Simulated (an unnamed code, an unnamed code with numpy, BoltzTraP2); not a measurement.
# Strain and the band edges of LiCuH2 (invented, CuAu-ordered zincblende type), part 2 of 2

Aim: how do the band edges of LiCuH2 (invented, CuAu-ordered zincblende type) move and split under small strains? The cell was relaxed beforehand at this level; its volume lies 19.1 % under that of the starting entry.

unnamed code; DFT LDA, scalar-relativistic, plane waves, PAW.

So far. Step 5 (Strained cell: uniform, -0.5 %): The pressure is 0.97 GPa.

## (9) Strained cell: along z, -0.5 %

The same strain reversed: the difference of the two runs gives the linear term.

The cell differs from the one that the last finished run ended in (c 4.130 → 4.089 Å).

Input file input.yaml:

```yaml
crystal:
  lattice:
    - [2.7604557179, 0.0, 0.0]
    - [0.0, 2.7604557179, 0.0]
    - [0.0, 0.0, 4.0886330623]
  atoms:
    - { symbol: Li, position: [0.0, 0.0, 0.0] }
    - { symbol: Cu, position: [0.5, 0.5, 0.5] }
    - { symbol: H, position: [0.0, 0.5, 0.2756865592] }
    - { symbol: H, position: [0.5, 0.0, 0.7243134408] }
kpoints:
  mp_grid: { grid: [10, 10, 8] }
hamiltonian:
  xc: lda
scf:
  occupations: { method: gaussian, width: 0.01 }
  n_extra_bands: 7
output:
  forces: true
  stress: true
  eigenvalues: true
  eigenstates:
    kpoints:
      - [0.0, 0.5, 0.5]
      - [0.5, 0.0, 0.5]
      - [-0.275484072, -0.275484072, 0.0]
      - [-0.275484072, 0.275484072, 0.0]
  write_potential: true
  volumetric_format: npy
relax:
  adjacent_minimum: "off"
  f_tol: 0.002
  max_steps: 30
```

On the command line:

```sh
$ dft run input.yaml --threads 2 --pin off --max-ram 5120MiB --backend cpu --events-out ev --progress --plain --runs-dir out
```

Numbers of over 12 decimals in the logs are rounded to 6 here.

Output:

```text
[...]
Crystal: 4 atoms, lattice volume = 31.156 Å³
Basis set: ecut = 420 eV, 617 PW (Γ)
Bands: 19, of which v1, the nominal top of the filled ones, is band 12 counted from 1 (11 counted from 0)
Symmetry: 8 space group operations
[...]
k-points: 105 of 800 (time reversal used)
[...]
k-point 104: bands = [... 8 lower, 4.8551, 5.3662, 6.6323, 6.6323, 11.6697, 11.6697, 12.0168, 12.6222, ... 3 higher]
--- Relaxed structure (3 steps of the walk, 3 accepted, 0 SCFs on fresh bases) ---
  F+E_penalty+E_count = -6789.37637779 eV   max|allowed force component| = 9.184e-6 eV/Å
  atoms:
    - { symbol: Li, position: [0, 0.0, 0] }
    - { symbol: Cu, position: [0.5, 0.5, 0.500000] }
    - { symbol: H, position: [0, 0.5, 0.275268] }
    - { symbol: H, position: [0.5, 0.0, 0.724732] }
[key lines of the parts left out:]
SCF converged after 6 iterations
Free energy (F): -6789.376378 eV
Fermi energy:    7.240509 eV
P = ⅓ Tr σ = 0.3202 GPa (3.202 kbar)
```

The job ended after 8.9 s (2 threads of Intel Xeon Platinum 8259CL at 2.50GHz (Skylake/Cascade Lake), shared host; peak memory 0.44 GiB).

From the run's Fermi level; bands 1 to 12 are filled. Levels at the listed points:

```csv
k1,k2,k3,band 10 (eV),band 11 (eV),band 12 (eV),band 13 (eV),band 14 (eV),band 15 (eV)
0,0.5,0.5,-2.433,-2.397,-1.912,0.0823,3.353,13.41
0.5,0,0.5,-2.433,-2.397,-1.912,0.0823,3.353,13.41
-0.2755,-0.2755,0,-2.846,-2.525,-0.0324,4.145,5.337,7.245
-0.2755,0.2755,0,-2.846,-2.525,-0.0324,4.145,5.337,7.245
```

## (10) Deformation potentials

Levels of different cells share no zero. Differences between bands need none; single edges are taken against the potential at the nuclei and a deep semicore band.

This step: DFT LDA, scalar-relativistic, plane waves, PAW (unnamed code with numpy post-processing).

Numbers from this step:

* modulus for uniform scaling (Voigt): 62.6 GPa
* conduction volume potential: -2.893 eV, from the deepest semicore band
* valence volume potential: -1.93 eV, from the deepest semicore band
* longitudinal constants: 121.2, 121.2, 95.8 GPa, along x, y and z of the run's Cartesian frame, ions relaxed
* effective acoustic potentials: 4.5, 1.91 eV, electrons and holes, as the scattering model takes them: the volume part, with a shear part where a uniaxial potential or b and d were obtained; below cubic symmetry the r.m.s. over the strain directions that were run, each counted once
* bulk modulus: 62.6 GPa
* volume deformation potential of the gap: -0.962 eV, dE_gap/dlnV
* pressure coefficient of the gap: 16 meV/GPa

Central differences at +-0.005; hydro per unit volume strain; mean over a degenerate set; potential at the nuclei: smooth potential under a Gaussian of 0.2 Å, mean over atoms; neither reference gives absolute potentials. Deformation, by row:

```
strain        band     point  kx (Å⁻¹)  ky (Å⁻¹)  kz (Å⁻¹)  dE/d(strain), from the electrostatic potential at the nuclei (eV)  the same from the deepest semicore band (eV)  lowest branch less the mean (eV)  highest branch less the mean (eV)
 hydro  conduction         R         0    -1.138    -0.765                                                             -2.026                                        -2.893                                 -                                  -
 hydro     valence  Γ-M 0.55    -0.627    -0.627         0                                                             -1.063                                         -1.93                                 -                                  -
    xx  conduction         R         0    -1.138    -0.765                                                              1.869                                         1.207                                 -                                  -
    xx  conduction         R    -1.138         0    -0.765                                                             -8.107                                        -8.768                                 -                                  -
    xx     valence  Γ-M 0.55    -0.627    -0.627         0                                                             -1.301                                        -1.962                                 -                                  -
    zz  conduction         R         0    -1.138    -0.765                                                              0.168                                        -1.115                                 -                                  -
    zz     valence  Γ-M 0.55    -0.627    -0.627         0                                                             -0.573                                        -1.856                                 -                                  -
```

One per cent more volume, by uniform scaling, moves the gap of 0.12 eV by -10 meV.

## (11) What came out

```
modulus for uniform scaling (Voigt)     : 62.6 GPa
conduction volume potential             : -2.893 eV, from the deepest semicore band
valence volume potential                : -1.93 eV, from the deepest semicore band
longitudinal constants                  : 121.2, 121.2, 95.8 GPa, along x, y and z of the run's Cartesian frame, ions relaxed
effective acoustic potentials           : 4.5, 1.91 eV, electrons and holes, as the scattering model takes them: the volume part, with a shear part where a uniaxial potential or b and d were obtained; below cubic symmetry the r.m.s. over the strain directions that were run, each counted once
bulk modulus                            : 62.6 GPa
volume deformation potential of the gap : -0.962 eV, dE_gap/dlnV
pressure coefficient of the gap         : 16 meV/GPa
```

The gap changes by -0.96 eV per unit of uniform volume strain, and by 16 meV per GPa of hydrostatic pressure. Uniform shrinking of the cell opens the gap. Differences between bands need no reference. Shifts of a single edge depend on the reference, and neither one used here is absolute. The structure was built on a prototype and is not known to exist; its stability against other structures was not tested. Below cubic symmetry pressure strains the axes unequally, so the pressure coefficient is built from the potentials along the axes and differs from −a/B.

[Launcher and loader lines and one remark on files are left out of these logs.]

[Logs are printed without paths, hosts, clocks, repeated set-up lines and the standing remarks that a program may print on its own settings, such as how far it seeks lower states.]

[Hosts, paths, dates, database ids (printed as entryN), source tags and the programs' standing remarks are cut or masked in the printed files.]
